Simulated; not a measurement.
# Barriers and T(E) in Si/MgBr2/Ca

Aim: where the metal's Fermi level sits in the semiconductor's gap in Si/MgBr2/Ca, and what the stack passes. The semiconductor is Si diamond(111), undoped, with its far face capped by hydrogen, and the metal is Ca fcc(111), with MgBr2 1T layers between them (two layers in the relaxed core). After relaxation the nearest pair at the metal is Ca–Br at 3.40 Å, along the normal. The common net has a side of 3.83 Å, which strains the semiconductor by -1.0 %, the layer between by +0.0 % and the metal by -1.9 %, against typed lattice constants near PBE's. The first steps treat the bulk crystals alone.

Main program and level: unnamed code; PBE+D3(BJ) DFT, plane waves, PAW files, in the first sound run; inputs show where later runs differ.

## Step 1: Set-up

Symmetry: R-3m, No. 166, trigonal system. Conventional cell: a = 3.830 Å, b = 3.830 Å, c = 9.539 Å, α = 90.00°, β = 90.00°, γ = 120.00°. Nearest to Si lie 4 Si at 2.35 to 2.38 Å.

## Step 2: The strained electrode, 6 atoms, electrode Si diamond(111)

The electrode is held to the junction's net and relaxed along the normal; its spacing is used for the ideal lead layers.

Contents of input.yaml:

```yaml
crystal:
  lattice:
    - [3.83, 0.0, 0.0]
    - [-1.915, 3.3168772965, 0.0]
    - [0.0, 0.0, 9.5392584592]
  atoms:
    - { symbol: Si, position: [0.0, 0.0, 0.0] }
    - { symbol: Si, position: [0.0, 0.0, 0.25] }
    - { symbol: Si, position: [0.3333333333, 0.6666666667, 0.3333333333] }
    - { symbol: Si, position: [0.3333333333, 0.6666666667, 0.5833333333] }
    - { symbol: Si, position: [0.6666666667, 0.3333333333, 0.6666666667] }
    - { symbol: Si, position: [0.6666666667, 0.3333333333, 0.9166666667] }
kpoints:
  mp_grid: { grid: [12, 12, 3] }
scf:
  occupations: { method: fermi_dirac, width: 0.1 }
  max_iter: 150
hamiltonian:
  xc: pbe
  dispersion: d3bj
relax:
  f_tol: 0.01
  max_steps: 40
  cell: { fix: [a, b, angles] }
```

Run with:

```console
dft run input.yaml --threads 4 --pin off --max-ram 16384MiB --backend cpu --events-out ev --progress --plain --runs-dir out
```

Numbers of over 12 decimals in the logs are rounded to 6 here.

What it wrote:

```text
Engine: dft, aarch64-unknown-linux-gnu
Pseudopotentials: kind: paw
Pseudopotential: Si, paw, valence charge 4, recommended cutoff 420 eV (normal), Si.paw
Functional definition: PBE
  parameter kappa = 0.804
  parameter beta = 0.066725
  exchange = pbe_x(kappa = kappa, mu = beta*pi^2/3)
  correlation = pbe_c(beta = beta)
Crystal: 6 atoms, lattice volume = 121.183 Å³
Basis set: ecut = 420 eV, 2359 PW (Γ), exchange–correlation on 54×54×128 points (8 copies of the dense FFT grid, shifted against one another)
Bands: 18, of which v1, the nominal top of the filled ones, is band 12 counted from 1 (11 counted from 0)
Symmetry: 36 space group operations
Space group: R-3m (ITA 166), of the structure as read, at distance tolerance 4.9e-5 Å
k-points: 50 of 432
Non-local potential: Si, projectors of the file, l = 0: 2, l = 1: 2, l = 2: 2
PAW form: soft (Blöchl's): semilocal exchange-correlation on the pseudo side does not see the compensation charge
PAW one-centre angular grid: Si, 110 points (default); XC on 64 Gauss nodes
Initial density: superposition of atomic densities (neutral atoms: chi_scale 0, normalization atom), corrected by the library's trained network
Initial wavefunctions: pseudopotential atomic-orbital guess
Functional: x = pbe(κ = 0.804, μ = 0.219515), c = pbe(β = 0.066725)
SCF iter   1: F=—  HF=-3816.709188 eV  |F-HF|=—  |Δ(HF+E_count)|=         —  Δρ=1.18e-3  dr2=9.80e-4  ethr=1.77e-3  ⟨swp⟩=6.6  Hψ=5646  notcnv=0
preconditioner: auto → Resta (q_TF=auto, 2.083 Å⁻¹)  ε∞=5.4  [insulator: Δε(μ)=0.652 eV  Ē_g=7.875 eV  σ=0.100 eV  W_gap=0.92  n_scr=24 (ndim 8)  ℏωp=16.5 eV  f_vac=0.000  D(μ)=0.04/eV (n_scr^D=0)  ε∞_Penn≈5.4]
SCF iter   2: F=—  HF=-3816.710142 eV  |F-HF|=—  |Δ(HF+E_count)|=   9.54e-4  Δρ=6.35e-4  dr2=2.96e-4  ethr=4.08e-6  ⟨swp⟩=2.2  Hψ=1825  notcnv=0
SCF iter   3: F=—  HF=-3816.710311 eV  |F-HF|=—  |Δ(HF+E_count)|=   1.69e-4  Δρ=7.70e-5  dr2=7.57e-6  ethr=1.23e-6  ⟨swp⟩=2.0  Hψ=1500  notcnv=0
SCF iter   4: F=—  HF=-3816.710314 eV  |F-HF|=—  |Δ(HF+E_count)|=   3.49e-6  Δρ=2.12e-5  dr2=9.08e-7  ethr=3.16e-8  ⟨swp⟩=2.0  Hψ=1471  notcnv=0
iter 5 did not close the SCF: its close was put off for the readings that it lacked (scf_convergence_deferred on its scf_iter line)
SCF iter   5: F=-3816.710315 eV  HF=-3816.710315 eV  |F-HF|=2.14e-8  |Δ(HF+E_count)|=   4.59e-7  Δρ=4.00e-6  dr2=1.21e-8  ethr=3.78e-9  ⟨swp⟩=2.0  Hψ=1472  notcnv=0
SCF iter   6: F=-3816.710315 eV  HF=-3816.710315 eV  |F-HF|=1.16e-10  |Δ(HF+E_count)|=   2.52e-8  Δρ=1.42e-6  dr2=1.59e-9  ethr=5.05e-11  ⟨swp⟩=2.0  Hψ=3061  notcnv=0
SCF 1 converged in 6 iterations: F = -3816.710315 eV  dr2 = 1.59e-9
  greatest PAW one-centre occupation: 0.634 electrons in one spin orbital (limit 2), on the Si atom at site 5 (counted from 0), in its partial waves of l = 0
relax step   1: F+E_penalty+E_count = -3816.71031454 eV  Δ(F+E_penalty+E_count) = +0.000e0 eV  max|allowed force component| = 1.739e-1 eV/Å  Δτ_max = 0.0000 Å  P = -1.198 GPa  Ω = 121.183 Å³  fix = [a, b, alpha, beta, gamma]  reactions: a -0.078, b -0.078 GPa  (6 SCF iters, dr2 threshold 1.00e-7 eV, accepted)
Crystal: 6 atoms, lattice volume = 119.463 Å³
Basis set: ecut = 420 eV, 2287 PW (Γ), exchange–correlation on 54×54×128 points (8 copies of the dense FFT grid, shifted against one another)
Initial density: handed on by an earlier stage of this run
Initial wavefunctions: those handed on with the density
iter 1 solved again at ethr=1.10e-5 eV; its pass at ethr=3.10e-3 eV (dr2=2.63e-3 eV) is discarded
SCF iter   1: F=—  HF=-3816.731346 eV  |F-HF|=—  |Δ(HF+E_count)|=         —  Δρ=1.39e-3  dr2=3.25e-3  ethr=1.10e-5  ⟨swp⟩=2.3  Hψ=5966  notcnv=0
preconditioner: auto → Resta (q_TF=auto, 2.088 Å⁻¹)  ε∞=5.4  [insulator: Δε(μ)=0.693 eV  Ē_g=7.930 eV  σ=0.100 eV  W_gap=0.93  n_scr=24 (ndim 8)  ℏωp=16.6 eV  f_vac=0.000  D(μ)=0.05/eV (n_scr^D=0)  ε∞_Penn≈5.4]
SCF iter   2: F=—  HF=-3816.730471 eV  |F-HF|=—  |Δ(HF+E_count)|=   8.75e-4  Δρ=7.56e-4  dr2=1.00e-3  ethr=1.10e-5  ⟨swp⟩=1.4  Hψ=1063  notcnv=0
SCF iter   3: F=—  HF=-3816.730167 eV  |F-HF|=—  |Δ(HF+E_count)|=   3.04e-4  Δρ=8.55e-5  dr2=1.17e-5  ethr=4.18e-6  ⟨swp⟩=2.4  Hψ=1445  notcnv=0
SCF iter   4: F=—  HF=-3816.730174 eV  |F-HF|=—  |Δ(HF+E_count)|=   7.72e-6  Δρ=1.42e-5  dr2=2.89e-7  ethr=2.50e-9  ⟨swp⟩=3.3  Hψ=3817  notcnv=0
SCF iter   5: F=-3816.730175 eV  HF=-3816.730175 eV  |F-HF|=2.79e-8  |Δ(HF+E_count)|=   2.42e-7  Δρ=3.31e-6  dr2=9.47e-9  ethr=1.20e-9  ⟨swp⟩=2.2  Hψ=3207  notcnv=0
SCF 2 converged in 5 iterations: F = -3816.730175 eV  dr2 = 9.47e-9
  greatest PAW one-centre occupation: 0.635 electrons in one spin orbital (limit 2), on the Si atom at site 5 (counted from 0), in its partial waves of l = 0
relax step   2: F+E_penalty+E_count = -3816.73017467 eV  Δ(F+E_penalty+E_count) = -1.986e-2 eV  max|allowed force component| = 9.220e-2 eV/Å  Δτ_max = 0.0025 Å  P = +0.041 GPa  Ω = 119.463 Å³  energy of the carried Pulay correction = +2.419e-4 eV  fix = [a, b, alpha, beta, gamma]  reactions: a +0.326, b +0.326 GPa  (5 SCF iters, dr2 threshold 6.00e-7 eV, accepted)
Crystal: 6 atoms, lattice volume = 119.303 Å³
iter 1 solved again at ethr=2.76e-7 eV; its pass at ethr=3.10e-3 eV (dr2=6.62e-5 eV) is discarded
SCF iter   1: F=—  HF=-3816.731267 eV  |F-HF|=—  |Δ(HF+E_count)|=         —  Δρ=3.06e-4  dr2=9.88e-5  ethr=2.76e-7  ⟨swp⟩=2.7  Hψ=5803  notcnv=0
preconditioner: auto → Resta (q_TF=auto, 2.088 Å⁻¹)  ε∞=5.4  [insulator: Δε(μ)=0.685 eV  Ē_g=7.932 eV  σ=0.100 eV  W_gap=0.93  n_scr=24 (ndim 8)  ℏωp=16.7 eV  f_vac=0.000  D(μ)=0.05/eV (n_scr^D=0)  ε∞_Penn≈5.4]
SCF iter   2: F=—  HF=-3816.731244 eV  |F-HF|=—  |Δ(HF+E_count)|=   2.25e-5  Δρ=1.66e-4  dr2=2.83e-5  ethr=2.76e-7  ⟨swp⟩=1.9  Hψ=1336  notcnv=0
SCF iter   3: F=-3816.731239 eV  HF=-3816.731238 eV  |F-HF|=1.15e-7  |Δ(HF+E_count)|=   5.91e-6  Δρ=1.23e-5  dr2=2.38e-7  ethr=2.50e-9  ⟨swp⟩=3.5  Hψ=3859  notcnv=0
SCF 3 converged in 3 iterations: F = -3816.731239 eV  dr2 = 2.38e-7
relax step   3: F+E_penalty+E_count = -3816.73123861 eV  Δ(F+E_penalty+E_count) = -1.064e-3 eV  max|allowed force component| = 2.577e-4 eV/Å  Δτ_max = 0.0029 Å  P = +0.161 GPa  Ω = 119.303 Å³  energy of the carried Pulay correction = +2.646e-4 eV  fix = [a, b, alpha, beta, gamma]  reactions: a +0.217, b +0.217 GPa  (3 SCF iters, dr2 threshold 6.00e-7 eV, accepted)
Initial wavefunctions: pseudopotential atomic-orbital guess (no wavefunctions were taken with the density)
iter 1 solved again at ethr=4.99e-8 eV; its pass at ethr=3.10e-3 eV (dr2=1.20e-5 eV) is discarded
SCF iter   1: F=—  HF=-3816.731014 eV  |F-HF|=—  |Δ(HF+E_count)|=         —  Δρ=1.68e-5  dr2=2.43e-7  ethr=4.99e-8  ⟨swp⟩=3.1  Hψ=8289  notcnv=0
preconditioner: auto → Resta (q_TF=auto, 2.088 Å⁻¹)  ε∞=5.4  [insulator: Δε(μ)=0.687 eV  Ē_g=7.932 eV  σ=0.100 eV  W_gap=0.93  n_scr=24 (ndim 8)  ℏωp=16.7 eV  f_vac=0.000  D(μ)=0.05/eV (n_scr^D=0)  ε∞_Penn≈5.4]
SCF iter   2: F=—  HF=-3816.731011 eV  |F-HF|=—  |Δ(HF+E_count)|=   2.40e-6  Δρ=9.90e-6  dr2=1.06e-7  ethr=1.01e-9  ⟨swp⟩=2.7  Hψ=1515  notcnv=0
SCF iter   3: F=—  HF=-3816.731011 eV  |F-HF|=—  |Δ(HF+E_count)|=   1.55e-7  Δρ=1.49e-6  dr2=1.32e-9  ethr=4.40e-10  ⟨swp⟩=2.0  Hψ=1486  notcnv=0
SCF iter   4: F=—  HF=-3816.731012 eV  |F-HF|=—  |Δ(HF+E_count)|=   4.23e-9  Δρ=3.80e-7  dr2=1.33e-10  ethr=5.50e-12  ⟨swp⟩=2.0  Hψ=1473  notcnv=0
SCF iter   5: F=-3816.731012 eV  HF=-3816.731012 eV  |F-HF|=4.09e-12  |Δ(HF+E_count)|=  3.52e-10  Δρ=6.00e-8  dr2=2.97e-12  ethr=1.00e-12  ⟨swp⟩=4.1  Hψ=2918  notcnv=0
SCF 4 converged in 5 iterations: F = -3816.731012 eV  dr2 = 2.97e-12
relax step   4: F+E_penalty+E_count = -3816.73101150 eV  Δ(F+E_penalty+E_count) = +2.271e-4 eV  max|allowed force component| = 2.385e-4 eV/Å  Δτ_max = 0.0000 Å  P = +0.157 GPa  Ω = 119.303 Å³  fix = [a, b, alpha, beta, gamma]  reactions: a +0.215, b +0.215 GPa  stress off target by 4.03e-2 GPa on what of the cell is left free  SCF on the basis re-selected at this cell (its energy is not comparable with the rows above)  (5 SCF iters)
basis re-selected at this cell: Δ(F+E_penalty+E_count) = +2.271e-4 eV, ΔP = -0.004 GPa vs the last step (what re-selecting the basis moved, of the pressure what is left beyond the Pulay correction that the steps carried, after the strain that the cell walked since its last selection, with what the two solves' SCF thresholds leave and, on support functions, any second-order correction that the steps lacked; it is no m [...]
SCF converged after 5 iterations
Free energy (F): -3816.731012 eV
Harris-Foulkes:  -3816.731012 eV  (|F-HF|=4.09e-12)
Internal energy: -3816.728362 eV  (E = F + TS)
E sigma→0 (E₀):  -3816.729687 eV
Entropy (-TS):   -0.002649 eV (-0.442 meV/atom)
Fermi energy:    6.595383 eV
--- Per-component energies (eV) ---
  E_band       = 29.218419
  E_kinetic    = 243.213374
  E_local      = -163.193142  (includes V_loc(G=0)·N_el)
  E_nonlocal   = 156.358892
  E_hartree    = 44.482233
  E_xc         = -331.613827
  E_vxc        = -281.093326  (∫ρ·V_xc dr)
  E_paw        = -3076.913464  (= ΣΔE_a)
  E_vpaw       = -15.031871  (= ΣTr[D̂ρ^β])
  E_aug_tail   = 0.000037  (compensation charges beyond the density's cutoff)
  E_ewald      = -687.164217
  E_disp       = -1.898248  (pairwise vdW)
  E_smearing   = -0.002649  (= −TS)
  E_closure    = 0.000000  (closes the sum)
  Σ components = -3816.731012   (vs F -3816.731012, Δ=0.00e0)
--- Forces (eV/Å), atoms counted from 1 ---
  atom   1  Si    -0.00000000    -0.00000000    -0.00023848
  atom   2  Si     0.00000000     0.00000000     0.00023848
  atom   3  Si    -0.00000000    -0.00000000    -0.00023848
  atom   4  Si     0.00000000     0.00000000     0.00023848
  atom   5  Si    -0.00000000    -0.00000000    -0.00023848
  atom   6  Si     0.00000000     0.00000000     0.00023848
  max |Σ_I F_I| component: 1.23e-16 eV/Å
--- Stress (GPa, compression-positive) ---
        0.215212       0.000000       0.000000
       -0.000000       0.215212      -0.000000
        0.000000      -0.000000       0.040301
  P = ⅓ Tr σ = 0.1569 GPa (1.569 kbar)
--- Relaxed structure (3 steps of the walk, 3 accepted, 1 SCFs on fresh bases) ---
  F+E_penalty+E_count = -3816.73101150 eV   max|allowed force component| = 2.385e-4 eV/Å   (the final SCF, on the basis selected at the relaxed cell)
  cell:  # Å, volume = 119.3029 Å³
    - [3.830000, 0, 0]
    - [-1.915000, 3.316877, 0]
    - [0, 0, 9.391236]
  atoms:
    - { symbol: Si, position: [0, 0, 4.765278329143061e-5] }
    - { symbol: Si, position: [0, 0, 0.249952] }
    - { symbol: Si, position: [0.333333, 0.666667, 0.333381] }
    - { symbol: Si, position: [0.333333, 0.666667, 0.583286] }
    - { symbol: Si, position: [0.666667, 0.333333, 0.666714] }
    - { symbol: Si, position: [0.666667, 0.333333, 0.916619] }
```

Elapsed: 5 s, on 4 threads of Arm Neoverse V2, shared host; peak memory 0.44 GiB.

The steps of the relaxation:

```tsv
step	energy less that of the first step (eV)	largest force component (eV/Å)	pressure (GPa)	volume (Å³)
1	0.0000	0.1739	-1.20	121.18
2	-0.0199	0.0922	0.04	119.46
3	-0.0209	0.0003	0.16	119.30
4*	-0.0207	0.0002	0.16	119.30
```

Relaxation steps marked * repeat the geometry before them on a plane-wave basis chosen anew for their cell, so energy and pressure can jump there.

The run keeps the 36 symmetry operations that it works with, so distortions that break them were not tested.

```tsv
cell as run	before	after	change
a (Å)	3.830	3.830	+0.0 %
b (Å)	3.830	3.830	+0.0 %
c (Å)	9.539	9.391	-1.6 %
volume (Å³/atom)	20.20	19.88	-1.6 %
```

The relaxed structure:

```xyz
6
Lattice="3.8300 0.0000 0.0000 -1.9150 3.3169 0.0000 0.0000 0.0000 9.3912" Properties=species:S:1:pos:R:3 pbc="T T T"
Si    0.0000    0.0000    0.0004
Si    0.0000    0.0000    2.3474
Si    0.0000    2.2113    3.1309
Si    0.0000    2.2113    5.4778
Si    1.9150    1.1056    6.2613
Si    1.9150    1.1056    8.6082
```

Numbers from this step:

```yaml
free_energy: -3816.7310 eV
fermi_energy: 6.595 eV
pressure: 0.1569 GPa
```

The relaxation ends with a largest force component of 2.4e-4 eV/Å.

## Step 3: Layer spacing of the electrode, 3 atoms, electrode Ca fcc(111)

System of this step: Ca. Symmetry: R-3m, No. 166, trigonal system. The conventional cell has a = 3.830 Å, b = 3.830 Å, c = 9.686 Å, α = 90.00°, β = 90.00°, γ = 120.00°. Nearest to Ca lie 12 Ca at 3.83 to 3.91 Å.

The electrode is held to the junction's net and relaxed along the normal; its spacing is used for the ideal lead layers.

input.yaml, the sections that differ from step 2:

```yaml
crystal:
  lattice:
    - [3.83, 0.0, 0.0]
    - [-1.915, 3.3168772965, 0.0]
    - [0.0, 0.0, 9.6864827778]
  atoms:
    - { symbol: Ca, position: [0.0, 0.0, 0.0] }
    - { symbol: Ca, position: [0.3333333333, 0.6666666667, 0.3333333333] }
    - { symbol: Ca, position: [0.6666666667, 0.3333333333, 0.6666666667] }
# kpoints, scf, hamiltonian, relax: as in step 2
```

What it wrote:

```text
[...]
Crystal: 3 atoms, lattice volume = 123.054 Å³
Basis set: ecut = 420 eV, 2397 PW (Γ), exchange–correlation on 54×54×144 points (8 copies of the dense FFT grid, shifted against one another)
Bands: 19, of which v1, the nominal top of the filled ones, is band 15 counted from 1 (14 counted from 0)
Symmetry: 36 space group operations
[...]
k-points: 50 of 432
[...]
SCF iter   1: F=—  HF=-5451.335552 eV  |F-HF|=—  |Δ(HF+E_count)|=         —  Δρ=7.71e-4  dr2=7.19e-4  ethr=1.77e-3  ⟨swp⟩=8.4  Hψ=11305  notcnv=0
automatic band count: the SCF goes on with 23 bands, as 19 were too few: the levels above may hold too much charge
[...]
SCF iter   2: F=—  HF=-5451.336806 eV  |F-HF|=—  |Δ(HF+E_count)|=   1.25e-3  Δρ=4.23e-4  dr2=1.96e-4  ethr=2.40e-6  ⟨swp⟩=2.8  Hψ=2353  notcnv=0
[...]
SCF iter   6: F=-5451.337026 eV  HF=-5451.337026 eV  |F-HF|=5.93e-9  |Δ(HF+E_count)|=   9.39e-9  Δρ=3.47e-6  dr2=2.92e-8  ethr=3.33e-10  ⟨swp⟩=4.0  Hψ=3054  notcnv=0
SCF 1 converged in 6 iterations: F = -5451.337026 eV  dr2 = 2.92e-8
[...]
relax step   1: F+E_penalty+E_count = -5451.33702635 eV  Δ(F+E_penalty+E_count) = +0.000e0 eV  max|allowed force component| = 5.837e-26 eV/Å  Δτ_max = 0.0000 Å  P = -0.374 GPa  Ω = 123.054 Å³  fix = [a, b, alpha, beta, gamma]  reactions: a +0.043, b +0.043 GPa  (6 SCF iters, dr2 threshold 1.00e-7 eV, accepted)
Crystal: 3 atoms, lattice volume = 121.289 Å³
Basis set: ecut = 420 eV, 2359 PW (Γ), exchange–correlation on 54×54×144 points (8 copies of the dense FFT grid, shifted against one another)
Bands: 23, of which v1, the nominal top of the filled ones, is band 15 counted from 1 (14 counted from 0)
[...]
SCF iter   4: F=-5451.347396 eV  HF=-5451.347396 eV  |F-HF|=2.16e-8  |Δ(HF+E_count)|=   2.15e-8  Δρ=9.09e-6  dr2=1.36e-7  ethr=1.00e-9  ⟨swp⟩=3.0  Hψ=3783  notcnv=0
SCF 2 converged in 4 iterations: F = -5451.347396 eV  dr2 = 1.36e-7
relax step   2: F+E_penalty+E_count = -5451.34739637 eV  Δ(F+E_penalty+E_count) = -1.037e-2 eV  max|allowed force component| = 1.711e-26 eV/Å  Δτ_max = 0.0000 Å  P = -0.128 GPa  Ω = 121.289 Å³  energy of the carried Pulay correction = +7.044e-5 eV  fix = [a, b, alpha, beta, gamma]  reactions: a +0.135, b +0.135 GPa  (4 SCF iters, dr2 threshold 3.00e-7 eV, accepted)
Crystal: 3 atoms, lattice volume = 119.193 Å³
Basis set: ecut = 420 eV, 2287 PW (Γ), exchange–correlation on 54×54×144 points (8 copies of the dense FFT grid, shifted against one another)
[...]
SCF iter   4: F=-5451.351418 eV  HF=-5451.351418 eV  |F-HF|=3.88e-8  |Δ(HF+E_count)|=   9.16e-8  Δρ=1.13e-5  dr2=1.93e-7  ethr=1.00e-9  ⟨swp⟩=3.0  Hψ=3900  notcnv=0
SCF 3 converged in 4 iterations: F = -5451.351418 eV  dr2 = 1.93e-7
relax step   3: F+E_penalty+E_count = -5451.35141750 eV  Δ(F+E_penalty+E_count) = -4.021e-3 eV  max|allowed force component| = 1.685e-26 eV/Å  Δτ_max = 0.0000 Å  P = +0.192 GPa  Ω = 119.193 Å³  energy of the carried Pulay correction = +1.554e-4 eV  fix = [a, b, alpha, beta, gamma]  reactions: a +0.255, b +0.255 GPa  (4 SCF iters, dr2 threshold 3.00e-7 eV, accepted)
[...]
relax step   4: F+E_penalty+E_count = -5451.35144827 eV  Δ(F+E_penalty+E_count) = -3.077e-5 eV  max|allowed force component| = 2.673e-27 eV/Å  Δτ_max = 0.0000 Å  P = +0.163 GPa  Ω = 119.371 Å³  energy of the carried Pulay correction = +1.481e-4 eV  fix = [a, b, alpha, beta, gamma]  reactions: a +0.244, b +0.244 GPa  (4 SCF iters, dr2 threshold 1.10e-8 eV, accepted)
Basis set: ecut = 420 eV, 2287 PW (Γ), exchange–correlation on 54×54×128 points (8 copies of the dense FFT grid, shifted against one another)
[...]
SCF iter   5: F=-5451.351306 eV  HF=-5451.351306 eV  |F-HF|=1.82e-12  |Δ(HF+E_count)|=  1.46e-11  Δρ=4.81e-8  dr2=3.00e-12  ethr=1.00e-12  ⟨swp⟩=5.2  Hψ=4195  notcnv=0
SCF 5 converged in 5 iterations: F = -5451.351306 eV  dr2 = 3.00e-12
relax step   5: F+E_penalty+E_count = -5451.35130598 eV  Δ(F+E_penalty+E_count) = +1.423e-4 eV  max|allowed force component| = 1.862e-27 eV/Å  Δτ_max = 0.0000 Å  P = +0.163 GPa  Ω = 119.371 Å³  fix = [a, b, alpha, beta, gamma]  reactions: a +0.244, b +0.244 GPa  stress off target by 1.25e-3 GPa on what of the cell is left free  SCF on the basis re-selected at this cell (its energy is not comparable with the rows above)  (5 SCF iters)
[...]
SCF converged after 5 iterations
Free energy (F): -5451.351306 eV
[...]
Internal energy: -5451.235700 eV  (E = F + TS)
E sigma→0 (E₀):  -5451.293503 eV
Entropy (-TS):   -0.115606 eV (-38.535 meV/atom)
Fermi energy:    5.371771 eV
[...]
--- Stress (GPa, compression-positive) ---
        0.243674      -0.000000      -0.000000
       -0.000000       0.243674      -0.000000
        0.000000      -0.000000       0.001252
  P = ⅓ Tr σ = 0.1629 GPa (1.629 kbar)
--- Relaxed structure (4 steps of the walk, 4 accepted, 1 SCFs on fresh bases) ---
[...]
cell:  # Å, volume = 119.3713 Å³
    - [3.830000, 0, 0]
    - [-1.915000, 3.316877, 0]
    - [0, 0, 9.396619]
  atoms:
    - { symbol: Ca, position: [0, 0, 0] }
    - { symbol: Ca, position: [0.333333, 0.666667, 0.333333] }
    - { symbol: Ca, position: [0.666667, 0.333333, 0.666667] }
```

Elapsed: 5.4 s, on 4 threads; peak memory 0.45 GiB; 21 s of CPU time.

Relaxation path:

```tsv
step	energy less that of the first step (eV)	largest force component (eV/Å)	pressure (GPa)	volume (Å³)
1	0.0000	0.0000	-0.37	123.05
2	-0.0104	0.0000	-0.13	121.29
3	-0.0144	0.0000	0.19	119.19
4	-0.0144	0.0000	0.16	119.37
5*	-0.0143	0.0000	0.16	119.37
```

Relaxation steps marked * repeat the geometry before them on a plane-wave basis chosen anew for their cell, so energy and pressure can jump there.

Forces are held to the 36 operations that the run works with; a distortion that breaks them can't arise in this run.

```tsv
cell as run	before	after	change
a (Å)	3.830	3.830	+0.0 %
b (Å)	3.830	3.830	+0.0 %
c (Å)	9.686	9.397	-3.0 %
volume (Å³/atom)	41.02	39.79	-3.0 %
```

The relaxed structure:

```xyz
3
Lattice="3.8300 0.0000 0.0000 -1.9150 3.3169 0.0000 0.0000 0.0000 9.3966" Properties=species:S:1:pos:R:3 pbc="T T T"
Ca    0.0000    0.0000    0.0000
Ca    0.0000    2.2113    3.1322
Ca    1.9150    1.1056    6.2644
```

Numbers from this step:

```yaml
free_energy: -5451.3513 eV
fermi_energy: 5.372 eV
pressure: 0.1629 GPa
```

(Part 1 of 3 ends here.)

[Logs are printed without paths, hosts, clocks, repeated set-up lines and the standing remarks that a program may print on its own settings, such as how far it seeks lower states.]

[Hosts, paths, dates, database ids (printed as entryN), source tags and the programs' standing remarks are cut or masked in the printed files.]
